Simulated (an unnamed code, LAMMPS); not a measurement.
## Finding the fault: glassy Na2Si4O9 (90 atoms)

Program: the unnamed code. The cell: 12 Na, 54 O and 24 Si.

input.yaml

```yaml
crystal:
  lattice:
    - [10.8166, 0.0, 0.0]
    - [0.0, 10.8166, 0.0]
    - [0.0, 0.0, 10.8166]
  atoms:
    - { symbol: Na, position: [0.19641, 0.33609, 0.52275] }
    - { symbol: Na, position: [0.70591, 0.3175, 0.09332] }
    - { symbol: Na, position: [0.54318, 0.22382, 0.80977] }
    - { symbol: Na, position: [0.21363, 0.77536, 0.12511] }
    - { symbol: Na, position: [0.81742, 0.54663, 0.60683] }
    - { symbol: Na, position: [0.98258, 0.54284, 0.13784] }
    - { symbol: Na, position: [0.62995, 0.72093, 0.67421] }
    - { symbol: Na, position: [0.03236, 0.52307, 0.38889] }
    - { symbol: Na, position: [0.29356, 0.09708, 0.71079] }
    - { symbol: Na, position: [0.4787, 0.80254, 0.18335] }
    - { symbol: Na, position: [0.81207, 0.24595, 0.58731] }
    - { symbol: Na, position: [0.26903, 0.20102, 0.2768] }
    - { symbol: O, position: [0.89033, 0.37748, 0.25642] }
    - { symbol: O, position: [0.36261, 0.54193, 0.8388] }
    - { symbol: O, position: [0.61184, 0.93473, 0.797] }
    - { symbol: O, position: [0.76707, 0.38729, 0.89777] }
    - { symbol: O, position: [0.59071, 0.74452, 0.40237] }
    - { symbol: O, position: [0.7802, 0.69803, 0.23936] }
    [... 66 atom lines left out ...]
    - { symbol: Si, position: [0.4838, 0.88337, 0.84468] }
    - { symbol: Si, position: [0.72446, 0.5297, 0.90954] }
    - { symbol: Si, position: [0.54149, 0.39368, 0.56962] }
    - { symbol: Si, position: [0.73699, 0.77833, 0.35324] }
    - { symbol: Si, position: [0.49926, 0.07517, 0.05717] }
    - { symbol: Si, position: [0.49931, 0.13193, 0.49174] }
kpoints:
  mp_grid: { grid: [1, 1, 1] }
hamiltonian:
  xc: pbe
  hubbard: { sites: [{ species: O, l: p, u_eff: 20.0 }] }
scf:
  occupations: { method: fixed }
  max_iter: 50
output:
  forces: true
```

The run is started by

```
dft run input.yaml --threads 8 --pin off --max-ram 15872MiB --backend cpu --events-out ev --progress --plain --runs-dir out
```

Numbers of over 12 decimals in the logs are rounded to 6 here.

Log:

```text
Na: projections on atomic orbitals take those of the free atom [He] 2s2 2p6 3s1, of charge +0.00 (hamiltonian.pseudopotentials.projection_atoms); the dataset's partial waves leave at most 1.8e-8 of an orbital's norm unspanned inside its sphere
O: projections on atomic orbitals take those of the free atom [He] 2s2 2p4, of charge +0.00 (hamiltonian.pseudopotentials.projection_atoms); the dataset's partial waves leave at most 1.9e-8 of an orbital's norm unspanned inside its sphere
Si: projections on atomic orbitals take those of the free atom [Ne] 3s2 3p2, of charge +0.00 (hamiltonian.pseudopotentials.projection_atoms); the dataset's partial waves leave at most 6.1e-8 of an orbital's norm unspanned inside its sphere
Engine: dft, aarch64-unknown-linux-gnu
Pseudopotentials: kind: paw
Pseudopotential: Na, paw, valence charge 9, recommended cutoff 420 eV (normal), Na.paw
Pseudopotential: O, paw, valence charge 6, recommended cutoff 420 eV (normal), O.paw
Pseudopotential: Si, paw, valence charge 4, recommended cutoff 420 eV (normal), Si.paw
Functional definition: PBE
  parameter kappa = 0.804
  parameter beta = 0.066725
  exchange = pbe_x(kappa = kappa, mu = beta*pi^2/3)
  correlation = pbe_c(beta = beta)
Crystal: 90 atoms, lattice volume = 1265.530 Å³
Basis set: ecut = 420 eV, 24837 PW (Γ), exchange–correlation on 150×150×150 points (8 copies of the dense FFT grid, shifted against one another)
Bands: 354, of which v1, the nominal top of the filled ones, is band 264 counted from 1 (263 counted from 0)
Symmetry: 1 space group operations
Space group: P1 (ITA 1), of the structure as read, at distance tolerance 1.1e-4 Å
k-points: 1
Non-local potential: Na, projectors of the file, l = 0: 3, l = 1: 2, l = 2: 1
Non-local potential: O, projectors of the file, l = 0: 2, l = 1: 2, l = 2: 1
Non-local potential: Si, projectors of the file, l = 0: 2, l = 1: 2, l = 2: 2
PAW form: soft (Blöchl's): semilocal exchange-correlation on the pseudo side does not see the compensation charge
PAW one-centre angular grid: Na, 110 points (default); XC on 64 Gauss nodes
PAW one-centre angular grid: O, 110 points (default); XC on 64 Gauss nodes
PAW one-centre angular grid: Si, 110 points (default); XC on 64 Gauss nodes
Initial density: superposition of atomic densities (chi_scale 0.1, normalization cell, long waves of neutral atoms under a Hubbard term (reshape's long-wave potential 1.02 eV rms, cloud 2.32 Å wide))
Initial wavefunctions: pseudopotential atomic-orbital guess
Functional: x = pbe(κ = 0.804, μ = 0.219515), c = pbe(β = 0.066725)
SCF iter   1: F=—  HF=-63419.642659 eV  |F-HF|=—  |Δ(HF+E_count)|=         —  Δρ=1.38e-1  dr2=2.35e2  ethr=3.10e-3  ⟨swp⟩=5.0  Hψ=1091  notcnv=0  defer=86
preconditioner: auto → Resta (q_TF=auto, 2.358 Å⁻¹)  ε∞=2.2  [insulator: Δε(μ)=7.937 eV  Ē_g=21.357 eV  n_scr=256 (ndim 8)  ℏωp=23.4 eV  f_vac=0.080  ε∞_Penn≈2.2]
SCF iter   2: F=—  HF=-63488.488102 eV  |F-HF|=—  |Δ(HF+E_count)|=    6.88e1  Δρ=4.77e-2  dr2=3.08e1  ethr=3.10e-3  ⟨swp⟩=3.0  Hψ=638  notcnv=0  defer=86
SCF iter   3: F=—  HF=-63525.602391 eV  |F-HF|=—  |Δ(HF+E_count)|=    3.71e1  Δρ=1.89e-2  dr2=6.11e0  ethr=3.10e-3  ⟨swp⟩=3.0  Hψ=622  notcnv=0  defer=86
SCF iter   4: F=—  HF=-63526.380298 eV  |F-HF|=—  |Δ(HF+E_count)|=   7.78e-1  Δρ=4.75e-3  dr2=2.70e-1  ethr=1.16e-3  ⟨swp⟩=3.0  Hψ=558  notcnv=0  defer=88
SCF iter   5: F=—  HF=-63526.482069 eV  |F-HF|=—  |Δ(HF+E_count)|=   1.02e-1  Δρ=1.97e-3  dr2=4.02e-2  ethr=5.11e-5  ⟨swp⟩=3.0  Hψ=618  notcnv=0  defer=88
SCF iter   6: F=—  HF=-63526.483116 eV  |F-HF|=—  |Δ(HF+E_count)|=   1.05e-3  Δρ=4.99e-4  dr2=2.95e-3  ethr=7.62e-6  ⟨swp⟩=4.0  Hψ=530  notcnv=0  defer=88
SCF iter   7: F=—  HF=-63526.482551 eV  |F-HF|=—  |Δ(HF+E_count)|=   5.65e-4  Δρ=1.64e-4  dr2=2.58e-4  ethr=5.58e-7  ⟨swp⟩=2.0  Hψ=445  notcnv=0  defer=88
SCF iter   8: F=—  HF=-63526.482486 eV  |F-HF|=—  |Δ(HF+E_count)|=   6.57e-5  Δρ=3.83e-5  dr2=1.52e-5  ethr=4.88e-8  ⟨swp⟩=2.0  Hψ=535  notcnv=0  defer=88
SCF iter   9: F=—  HF=-63526.480679 eV  |F-HF|=—  |Δ(HF+E_count)|=   1.81e-3  Δρ=1.62e-5  dr2=2.38e-6  ethr=2.89e-9  ⟨swp⟩=2.0  Hψ=610  notcnv=0  defer=88
SCF iter  10: F=—  HF=-63526.480679 eV  |F-HF|=—  |Δ(HF+E_count)|=   6.81e-7  Δρ=4.53e-6  dr2=2.25e-7  ethr=4.52e-10  ⟨swp⟩=2.0  Hψ=474  notcnv=0  defer=88
SCF iter  11: F=-63526.480679 eV  HF=-63526.480679 eV  |F-HF|=2.22e-8  |Δ(HF+E_count)|=   1.39e-8  Δρ=1.67e-6  dr2=3.38e-8  ethr=1.89e-11  ⟨swp⟩=4.0  Hψ=925  notcnv=0
SCF 1 converged in 11 iterations: F = -63526.480679 eV  dr2 = 3.38e-8
[...]
SCF converged after 11 iterations
Free energy (F): -63526.480679 eV
Harris-Foulkes:  -63526.480679 eV  (|F-HF|=2.22e-8)
Internal energy: -63526.480679 eV  (E = F + TS)
E sigma→0 (E₀):  -63526.480679 eV
Fermi energy:    -2.681972 eV
--- Per-component energies (eV) ---
  E_band       = -6265.671622
  E_kinetic    = 12457.336876
  E_local      = -46206.819687  (includes V_loc(G=0)·N_el)
  E_nonlocal   = 4594.422050
  E_hartree    = 17442.017519
  E_xc         = -5825.849142
  E_vxc        = -6875.510354  (∫ρ·V_xc dr)
  E_hubbard    = 245.151434  (on-site DFT+U / exact-exchange correction)
  E_vhub       = -2473.423916  (the Hubbard potential's part of the band-sum identity)
  E_paw        = -24157.570284  (= ΣΔE_a)
  E_vpaw       = -2645.837976  (= ΣTr[D̂ρ^β])
  E_aug_tail   = 0.151600  (compensation charges beyond the density's cutoff)
  E_ewald      = -22075.321044
  E_smearing   = -0.000000  (= −TS)
  E_closure    = -0.000000  (closes the sum)
  Σ components = -63526.480679   (vs F -63526.480679, Δ=0.00e0)
--- Forces (eV/Å), atoms counted from 1 ---
  atom   1  Na    -0.21605522    -0.35763148     0.26416571
  atom   2  Na    -0.11087831    -0.45436685     0.11365760
  atom   3  Na     0.71286118     0.09016535    -0.96731202
  atom   4  Na     0.79169505    -0.53874982     0.54316975
  atom   5  Na    -0.41542419    -0.39369277     0.28624146
  atom   6  Na     0.00601698    -0.54582715     0.26695746
  atom   7  Na    -0.35946571     0.09452448     0.33422711
  atom   8  Na     0.42181674    -0.23844966    -0.90648746
  atom   9  Na    -0.25256725    -0.01416534    -0.46213874
  atom  10  Na    -0.26801010    -0.34028576    -0.70584782
  atom  11  Na    -0.14808534    -0.05250173    -0.45661088
  atom  12  Na     0.06503808     0.55737589     0.21990829
  atom  13  O      0.04667575    -0.95071808     0.32791949
  atom  14  O     -0.21236034    -2.58938954    -0.90849166
[...]
atom  89  Si     3.02441190     0.26759980    -2.18414362
  atom  90  Si     2.56948421     0.92067852     0.10448819
  max |Σ_I F_I| component: 7.01e-5 eV/Å
Occupation matrices written to <dir>
```

Elapsed: 7.1 s, on 8 threads of Arm Neoverse V2, shared host; peak memory 1.5 GiB.

Against a sound run (Kohn-Sham DFT, PBE, PAW (set soft_2), plane waves):

- r.m.s. difference of force components: 974.6 meV/Å
- longest difference of force vectors: 3253 meV/Å
- force difference over r.m.s. force: 75.99 %

Q: Name the fault and the fix.

An enormous U: hamiltonian.hubbard.sites = [{"species": "O", "l": "p", "u_eff": 20.0}].

The fix is to take out hamiltonian.hubbard.sites.

The run converged all the same, so the exit status doesn't show the fault.

[Logs are printed without paths, hosts, clocks, repeated set-up lines and the standing remarks that a program may print on its own settings, such as how far it seeks lower states.]

[Hosts, paths, dates, database ids (printed as entryN), source tags and the programs' standing remarks are cut or masked in the printed files.]
